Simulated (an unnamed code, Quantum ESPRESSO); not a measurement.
# The work function of Os(0001), 4 layers, one monolayer of Na on top sites, level by level, part 2 of 6

How much energy does it take to lift an electron out of Os(0001), 4 layers, one monolayer of Na on top sites, and how far do the settings matter?

Quantum ESPRESSO 7.5; plane-wave DFT, PBE, GBRV ultrasoft pseudopotentials; geometry and cross-check by the unnamed code with PAW datasets.

So far. Step 2 (Geometry from the unnamed code): The relaxation lowers the energy by 6 meV an atom. Held were the atoms numbered 1 and 2; the forces quoted are those on the free ones.

## Step 3: SCF with pw.x

The two faces differ, so the slab has a dipole. tefield with eamp = 0 and dipfield cancel the false field of the periodic images; the ramp (emaxpos, eopreg) must lie in the vacuum. pw.x drops all symmetry for this, which costs k-points.

Level of this step: plane-wave DFT, PBE, GBRV ultrasoft pseudopotentials (Quantum ESPRESSO 7.5).

scf.in

```
&control
  prefix = 'scf'
  outdir = './out'
  pseudo_dir = './pseudo'
  calculation = 'scf'
  tprnfor = .true.
  tefield = .true.
  dipfield = .true.
/
&system
  ibrav = 0
  nat = 5
  ntyp = 2
  ecutwfc = 40
  ecutrho = 200
  occupations = 'smearing'
  smearing = 'mv'
  degauss = 0.02
  edir = 3
  emaxpos = 0.97
  eopreg = 0.04
  eamp = 0.0
/
&electrons
  conv_thr = 1e-07
  mixing_beta = 0.4
  electron_maxstep = 120
  mixing_mode = 'local-TF'
/
ATOMIC_SPECIES
  Os  190.2300  os_pbe_v1.2.uspp.F.UPF
  Na  22.9898  na_pbe_v1.5.uspp.F.UPF
CELL_PARAMETERS angstrom
  2.74000000001769 0.00000000000000 0.00000000000000
  1.37000000000884 2.37290960638468 0.00000000000000
  0.00000000000000 0.00000000000000 25.48969000000000
ATOMIC_POSITIONS crystal
  Os  0.666666666667 0.666666666667 0.325621849500
  Os  0.000000000000 0.000000000000 0.410488711300
  Os  0.666666666667 0.666666666667 0.495550175669
  Os  -0.000000000000 0.000000000000 0.578861269264
  Na  -0.000000000000 0.000000000000 0.694045759689
K_POINTS automatic
  12 12 1 0 0 0
```

Started as:

```sh
OMP_NUM_THREADS=1 mpirun -n 4 pw.x -nk 4 -in scf.in > scf.out
```

Output:

```text
Program PWSCF v.7.5 starts
[citation notice left out]

     Parallel version (MPI & OpenMP), running on       4 processor cores
     Number of MPI processes:                 4
     Threads/MPI process:                     1

     MPI processes distributed on     1 nodes
[...]
Current dimensions of program PWSCF are:
     Max number of different atomic species (ntypx) = 10
     Max number of k-points (npk) =  40000
     Max angular momentum in pseudopotentials (lmaxx) =  4
     Presently no symmetry can be used with electric field

     K-points division:     npool     =       4
     Subspace diagonalization in iterative solution of the eigenvalue problem:
     a serial algorithm will be used

     G-vector sticks info
     --------------------
     sticks:   dense  smooth     PW     G-vecs:    dense   smooth      PW
     Sum         367     301    109                53443    38353    7735

     Using Slab Decomposition

     bravais-lattice index     =            0
     lattice parameter (alat)  =       5.1778  a.u.
     unit-cell volume          =    1118.3891 (a.u.)^3
     number of atoms/cell      =            5
     number of atomic types    =            2
     number of electrons       =        73.00
     number of Kohn-Sham states=           44
     kinetic-energy cutoff     =      40.0000  Ry
     charge density cutoff     =     200.0000  Ry
     scf convergence threshold =      1.0E-07
     mixing beta               =       0.4000
     number of iterations used =            8  local-TF  mixing
     Exchange-correlation=  SLA  PW   PBX  PBC
                           (   1   4   3   4   0   0   0)

     celldm(1)=   5.177850  celldm(2)=   0.000000  celldm(3)=   0.000000
     celldm(4)=   0.000000  celldm(5)=   0.000000  celldm(6)=   0.000000

     crystal axes: (cart. coord. in units of alat)
               a(1) = (   1.000000   0.000000   0.000000 )
               a(2) = (   0.500000   0.866025   0.000000 )
               a(3) = (   0.000000   0.000000   9.302807 )

     reciprocal axes: (cart. coord. in units 2 pi/alat)
               b(1) = (  1.000000 -0.577350  0.000000 )
               b(2) = (  0.000000  1.154701  0.000000 )
               b(3) = (  0.000000  0.000000  0.107494 )

     PseudoPot. # 1 for Os read from file:
     ./pseudo/os_pbe_v1.2.uspp.F.UPF
     Pseudo is Ultrasoft + core correction, Zval = 16.0
     Generated by new atomic code, or converted to UPF format
     Using radial grid of  983 points,  8 beta functions with:
                l(1) =   0
                l(2) =   0
                l(3) =   1
                l(4) =   1
                l(5) =   2
                l(6) =   2
                l(7) =   3
                l(8) =   3
     Q(r) pseudized with  8 coefficients,  rinner =    1.150   1.150   1.150
                                                       1.150   1.150   1.150
                                                       1.150

     PseudoPot. # 2 for Na read from file:
     ./pseudo/na_pbe_v1.5.uspp.F.UPF
     Pseudo is Ultrasoft, Zval =  9.0
     Generated by new atomic code, or converted to UPF format
     Using radial grid of  819 points,  5 beta functions with:
                l(1) =   0
                l(2) =   0
                l(3) =   1
                l(4) =   1
                l(5) =   2
     Q(r) pseudized with  8 coefficients,  rinner =    1.250   1.250   1.250
                                                       1.250   1.250

     atomic species   valence    mass     pseudopotential
     Os               16.00   190.23000     Os( 1.00)
     Na                9.00    22.98980     Na( 1.00)

     No symmetry found

   Cartesian axes

     site n.     atom                  positions (alat units)
         1        Os     tau(   1) = (   1.0000000   0.5773503   3.0291971  )
         2        Os     tau(   2) = (   0.0000000   0.0000000   3.8186971  )
         3        Os     tau(   3) = (   1.0000000   0.5773503   4.6100074  )
         4        Os     tau(   4) = (   0.0000000   0.0000000   5.3850344  )
         5        Na     tau(   5) = (   0.0000000   0.0000000   6.4565735  )

     number of k points=    74  Marzari-Vanderbilt smearing, width (Ry)=  0.0200
                       cart. coord. in units 2pi/alat
        k(    1) = (   0.0000000   0.0000000   0.0000000), wk =   0.0138889
        k(    2) = (   0.0000000   0.0962250   0.0000000), wk =   0.0277778
        k(    3) = (   0.0000000   0.1924501   0.0000000), wk =   0.0277778
        k(    4) = (   0.0000000   0.2886751   0.0000000), wk =   0.0277778
        k(    5) = (   0.0000000   0.3849002   0.0000000), wk =   0.0277778
        k(    6) = (   0.0000000   0.4811252   0.0000000), wk =   0.0277778
        k(    7) = (   0.0000000  -0.5773503   0.0000000), wk =   0.0138889
        k(    8) = (   0.0833333  -0.0481125   0.0000000), wk =   0.0277778
        k(    9) = (   0.0833333   0.0481125   0.0000000), wk =   0.0277778
        k(   10) = (   0.0833333   0.1443376   0.0000000), wk =   0.0277778
[...]
k(   74) = (  -0.5000000  -0.2886751   0.0000000), wk =   0.0138889

     Dense  grid:    53443 G-vectors     FFT dimensions: (  24,  24, 225)

     Smooth grid:    38353 G-vectors     FFT dimensions: (  24,  24, 200)

     Initial potential from superposition of free atoms

     starting charge      70.9936, renormalised to      73.0000

     negative rho (up, down):  4.949E-01 0.000E+00

     Adding external electric field

     Computed dipole along edir(3) :
        Dipole               -2.8826 Ry au,         -7.3269 Debye
        Dipole field         -0.0324 Ry au,

        Potential amp.        2.9955 Ry
        Total length         46.2418 bohr

     Starting wfcs are   57 randomized atomic wfcs

     Self-consistent Calculation

     iteration #  1     ecut=    40.00 Ry     beta= 0.40
     Davidson diagonalization with overlap
     ethr =  1.00E-02,  avg # of iterations = 11.3

     negative rho (up, down):  6.831E-01 0.000E+00

     Adding external electric field

     Computed dipole along edir(3) :
        Dipole                6.1647 Ry au,         15.6692 Debye
        Dipole field          0.0693 Ry au,

        Potential amp.       -6.4061 Ry
        Total length         46.2418 bohr

[...]
iteration # 37     ecut=    40.00 Ry     beta= 0.40
[...]
negative rho (up, down):  4.904E-01 0.000E+00

[...]
Dipole                0.1111 Ry au,          0.2825 Debye
[...]
total energy              =    -889.46063121 Ry
     estimated scf accuracy    <       0.00012204 Ry

     iteration # 38     ecut=    40.00 Ry     beta= 0.40
[...]
negative rho (up, down):  4.904E-01 0.000E+00

[...]
Dipole                0.1100 Ry au,          0.2796 Debye
[...]
total energy              =    -889.46063906 Ry
     estimated scf accuracy    <       0.00000936 Ry

     iteration # 39     ecut=    40.00 Ry     beta= 0.40
[...]
negative rho (up, down):  4.904E-01 0.000E+00

[...]
Dipole                0.1091 Ry au,          0.2772 Debye
[...]
total energy              =    -889.46063956 Ry
     estimated scf accuracy    <       0.00000896 Ry

     iteration # 40     ecut=    40.00 Ry     beta= 0.40
[...]
negative rho (up, down):  4.904E-01 0.000E+00

[...]
Dipole                0.1096 Ry au,          0.2786 Debye
[...]
total energy              =    -889.46064079 Ry
     estimated scf accuracy    <       0.00004549 Ry

     iteration # 41     ecut=    40.00 Ry     beta= 0.40
[...]
negative rho (up, down):  4.904E-01 0.000E+00

[...]
Dipole                0.1096 Ry au,          0.2785 Debye
[...]
total energy              =    -889.46064130 Ry
     estimated scf accuracy    <       0.00000040 Ry

     iteration # 42     ecut=    40.00 Ry     beta= 0.40
[...]
negative rho (up, down):  4.904E-01 0.000E+00

[...]
Dipole                0.1100 Ry au,          0.2796 Debye
[...]
total energy              =    -889.46064136 Ry
     estimated scf accuracy    <       0.00000038 Ry

     iteration # 43     ecut=    40.00 Ry     beta= 0.40
[...]
negative rho (up, down):  4.904E-01 0.000E+00

[...]
Dipole                0.1100 Ry au,          0.2797 Debye
[...]
total energy              =    -889.46064137 Ry
     estimated scf accuracy    <       0.00000020 Ry

     iteration # 44     ecut=    40.00 Ry     beta= 0.40
[...]
negative rho (up, down):  4.904E-01 0.000E+00

[...]
Dipole                0.1103 Ry au,          0.2803 Debye
[...]
End of self-consistent calculation

          k = 0.0000 0.0000 0.0000 (  4765 PWs)   bands (ev):

   -79.7547 -79.6994 -79.2913 -79.2712 -46.4514 -39.5258 -39.0900 -38.7698
   -38.7698 -38.6844 -38.6844 -38.5852 -38.4553 -38.2646 -38.2646 -38.2262
   -38.2262 -18.3079 -18.1901 -18.1901  -3.3155  -1.7782  -0.5600  -0.4282
     3.1197   3.7807   3.7807   3.9842   3.9842   3.9859   4.0514   4.6935
     4.6935   4.8408   4.8408   4.8679   6.1939   6.2303   6.2303   7.1632
     7.4703   7.4703   8.4907   8.4907

          k = 0.0000 0.0962 0.0000 (  4747 PWs)   bands (ev):

   -79.7500 -79.6964 -79.2878 -79.2676 -46.4470 -39.5086 -39.0947 -38.8077
   -38.7845 -38.7546 -38.6944 -38.5623 -38.4644 -38.3095 -38.2757 -38.2723
   -38.2375 -18.3023 -18.2218 -18.1966  -3.0423  -1.5149  -0.2952  -0.1533
     3.0800   3.5366   3.6501   3.7625   3.9926   4.1478   4.1693   4.5461
     4.7193   4.8754   4.9791   5.0375   5.9123   6.1546   6.2145   6.5825
     7.3919   7.5544   8.4827   8.7989

          k = 0.0000 0.1925 0.0000 (  4759 PWs)   bands (ev):

   -79.7371 -79.6882 -79.2780 -79.2578 -46.4352 -39.4620 -39.1323 -38.9144
   -38.8784 -38.8240 -38.7225 -38.5407 -38.5026 -38.4244 -38.3861 -38.3060
   -38.2681 -18.3076 -18.2872 -18.2146  -2.2893  -0.8271   0.3658   0.5590
     2.6133   3.0422   3.1413   3.5943   3.9415   4.2267   4.5558   4.5756
     4.7446   4.8625   5.2575   5.4495   5.6184   6.0557   6.2811   6.6229
     7.2660   7.8297   8.4497   9.0367

          k = 0.0000 0.2887 0.0000 (  4771 PWs)   bands (ev):

   -79.7189 -79.6774 -79.2648 -79.2444 -46.4191 -39.4047 -39.2483 -39.0853
   -38.9399 -38.8765 -38.7617 -38.6144 -38.5832 -38.5194 -38.4702 -38.3471
   -38.3097 -18.4229 -18.2666 -18.2390  -1.2946  -0.1142   0.8438   1.1321
     2.1308   2.6091   2.8051   3.4234   3.8599   4.1783   4.5473   4.7269
     4.7933   5.1995   5.6980   5.9547   6.4824   6.5195   7.0866   7.1046
     7.4255   8.3195   8.4264   9.2065

          k = 0.0000 0.3849 0.0000 (  4809 PWs)   bands (ev):

   -79.6998 -79.6675 -79.2514 -79.2310 -46.4029 -39.4098 -39.3917 -39.1949
   -39.0004 -38.9278 -38.8013 -38.7521 -38.6933 -38.5205 -38.5127 -38.3879
   -38.3510 -18.5361 -18.2633 -18.2459  -0.5436   0.0578   0.6799   1.0086
     1.8627   2.2262   2.5523   4.0127   4.2356   4.2606   4.4666   5.0692
     5.4416   5.6348   6.7246   6.8366   7.4072   7.6044   7.9427   8.1376
     8.2722   8.5780   8.9915   9.3470

          k = 0.0000 0.4811 0.0000 (  4813 PWs)   bands (ev):

   -79.6847 -79.6614 -79.2417 -79.2211 -46.3910 -39.5263 -39.4722 -39.1926
   -39.0776 -38.9647 -38.8415 -38.8305 -38.7398 -38.5401 -38.5231 -38.4176
   -38.3811 -18.6177 -18.2810 -18.2308  -0.3422  -0.1262   0.3336   0.9277
     1.6364   1.8243   2.4952   3.9588   4.0325   4.8576   5.0508   5.4193
     6.2015   7.1983   7.2834   7.7991   8.6570   8.6688   8.8666   9.0720
     9.2322   9.3548   9.6046  10.0411

[...]
the Fermi energy is     7.0714 ev

!    total energy              =    -889.46064133 Ry
     estimated scf accuracy    <       0.00000003 Ry
     smearing contrib. (-TS)   =      -0.00049601 Ry
     internal energy E=F+TS    =    -889.46014532 Ry

     The total energy is F=E-TS. E is the sum of the following terms:
     one-electron contribution =   -8205.92200521 Ry
     hartree contribution      =    4106.64493371 Ry
     xc contribution           =    -164.05417764 Ry
     ewald contribution        =    3373.87096721 Ry
     electric field correction =       0.00013661 Ry

     convergence has been achieved in  44 iterations

     negative rho (up, down):  4.904E-01 0.000E+00

     Forces acting on atoms (cartesian axes, Ry/au):

     atom    1 type  1   force =     0.00000012   -0.00000007    0.01842049
     atom    2 type  1   force =    -0.00000010   -0.00000007   -0.01677819
     atom    3 type  1   force =    -0.00000006    0.00000002   -0.00056168
     atom    4 type  1   force =    -0.00000004    0.00000012   -0.00149061
     atom    5 type  2   force =     0.00000007   -0.00000001    0.00041000

     Total force =     0.024971     Total SCF correction =     0.001440

[...]
=------------------------------------------------------------------------------=
   JOB DONE.
=------------------------------------------------------------------------------=
[key lines of the parts left out:]
Dipole field          0.0012 Ry au,
```

Read from the output:

| Item | Value |
| --- | --- |
| free energy | -12101.7285 eV |
| Fermi energy | 7.071 eV |
| dipole along the normal | 0.05836 e·Å |

The run needed 44 iterations to bring the estimated error under 1e-07 Ry; the largest force on any atom, held or free, is 0.47 eV/Å.

## Step 4: Electrostatic potential

The vacuum level is read from the electrostatic potential (plot_num = 11), averaged over planes.

pot.in

```
&inputpp
  prefix = 'scf'
  outdir = './out'
  filplot = 'pot.dat'
  plot_num = 11
/
```

Started as:

```sh
OMP_NUM_THREADS=1 mpirun -n 4 pp.x -in pot.in > pot.out
```

Output:

```text
[banner, memory and clock lines left out]
Program POST-PROC v.7.5 starts

          URL

     ./out/scf.save/

     IMPORTANT: XC functional enforced from input :
     Exchange-correlation= PBE
                           (   1   4   3   4   0   0   0)
     Any further DFT definition will be discarded
     Please, verify this is what you really want

     negative rho (up, down):  4.904E-01 0.000E+00

     Adding external electric field

     Computed dipole along edir(3) :
        Dipole                0.1103 Ry au,          0.2803 Debye
        Dipole field          0.0012 Ry au,

        Potential amp.       -0.1146 Ry
        Total length         46.2418 bohr

     Calling punch_plot, plot_num =  11

     Adding external electric field

     Computed dipole along edir(3) :
        Dipole                0.1103 Ry au,          0.2803 Debye
        Dipole field          0.0012 Ry au,

        Potential amp.       -0.1146 Ry
        Total length         46.2418 bohr

     Writing data to file  pot.dat
     Message from routine chdens:
     namelist plot not found or invalid, exiting
```

This step gave:

```
work function of the upper face                                       : 3.756 eV
slope of the potential above                                          : 0.002168 eV/Å
upper vacuum line continued to the top atoms, over the Fermi level    : 3.744 eV
work function of the lower face                                       : 5.380 eV
slope of the potential below                                          : -1.77e-4 eV/Å
lower vacuum line continued to the bottom atoms, over the Fermi level : 5.379 eV
```

Electrostatic potential energy of an electron, with the sawtooth; zero at the Fermi level. Table of potential energy, planar mean by z:

```csv
z (Å),"potential energy, planar mean (eV)"
0.0,4.97
0.5,5.38
1.0,5.38
1.5,5.38
2.0,5.38
2.5,5.38
3.0,5.38
3.5,5.38
4.0,5.38
4.5,5.38
5.0,5.37
5.5,5.33
6.0,5.18
6.5,4.63
7.0,2.62
7.5,-4.86
8.0,-13.0
8.5,-12.1
9.0,-8.65
9.5,-3.44
10.0,-14.2
10.5,-11.3
11.0,-13.4
11.5,-3.16
12.0,-11.1
12.5,-12.0
13.0,-14.3
13.5,-4.96
14.0,-7.27
14.5,-12.8
15.0,-12.5
15.5,-6.55
16.0,1.56
16.5,1.64
17.0,0.159
17.5,37.8
18.0,29.8
18.5,-1.67
19.0,1.24
19.5,2.73
20.0,3.37
20.5,3.62
21.0,3.71
21.5,3.74
22.0,3.75
22.5,3.75
23.0,3.76
23.5,3.76
24.0,3.76
24.5,3.76
25.0,4.19
```

Electrostatic potential energy in the ca plane at fractional y = 0.000, with atoms of Os and Na within 0.2 Å of it. With pseudopotentials it is smooth inside the atoms' cores, unlike the true potential.

Ten even steps from '0' (-38 eV) to '9' (81 eV), each cell a mean:
```
33321153023333320252023349994333333333333333
22222000122222221000123335853333333333333333
11232212232211222212233332223333333333333333
01233322332101233223333333233333333333333333
11233222232101232222333333223333333333333333
22222100122222222000233323632333333333333333
22321031023322320130023348984333333333333333
33320285023333320484023359995233333333333333
```
Columns run along c (16.0 Å, from fractional 0.32 to 0.95 of the cell; values clipped at the 3rd and 97th percentile), rows up along a (2.7 Å). Atoms in or near the plane, at fractional coordinates: Os at (0.41, 0.00), Os at (0.58, 0.00), Na at (0.69, 0.00).

A straight line through the vacuum has a slope of 2 meV/Å; the tail of the density may enter that fit.

## Step 5: Planar and running averages

A running mean over one period damps the atomic wiggles and leaves the mean of this pseudopotential's potential.

avg.in

```
1
pot.dat
1.0
471
3
4.0879122446
```

Started as:

```sh
OMP_NUM_THREADS=1 average.x < avg.in > avg.out
```

Output:

```text
[banner, memory and clock lines left out]
Program AVERAGE v.7.5 starts

          URL

     Reading header from file  pot.dat
     Reading data from file  pot.dat
     Output written to file avg.dat

[...]
```

The potential energy (planar mean) oscillates, so the rows of the table below give means over windows of 2.16 Å about each position, cut where the curve ends. Its maxima inside the range that stand out by 2 % of the span (Å: eV): 8.3: -10.6, 9.4: -2.77, 10.4: -11.2, 11.5: -2.97, 12.6: -11.2, 13.7: -3.26, 14.8: -10.7, 16.2: 2.24, 17.7: 43.1. Its minima: 7.9: -13.7, 8.7: -14.0, 10.1: -14.5, 10.9: -14.5, 12.2: -14.5, 13.0: -14.5, 14.3: -14.1, 15.2: -13.8, 16.9: -1.01, 18.5: -1.76.

Electrostatic potential energy of an electron, with the sawtooth; zero at the Fermi level; window 2.1632 Å. Potential energy against z; means over each step:

```csv
z (Å),planar mean (eV),running mean (eV)
1.08,5.36,5.25
3.24,5.38,5.38
5.40,5.26,5.02
7.56,-5.17,-4.60
9.72,-9.80,-9.78
11.88,-9.93,-9.96
14.04,-9.96,-9.76
16.20,-0.663,2.43
18.36,14.8,11.4
20.52,3.49,3.29
22.68,3.75,3.75
24.84,4.00,4.14
```

Where the running mean is not flat inside, average.x's window, rounded to the grid, doesn't match the spacings there.

(Continued in part 3 of 6.)

[Logs are printed without paths, hosts, clocks, repeated set-up lines and the standing remarks that a program may print on its own settings, such as how far it seeks lower states.]

[Hosts, paths, dates, database ids (printed as entryN), source tags and the programs' standing remarks are cut or masked in the printed files.]

[Maps of the electrostatic potential energy from the unnamed code leave out the sawtooth potential of an applied field or a dipole correction, so their vacuum need not be flat; planar profiles and work functions include it.]
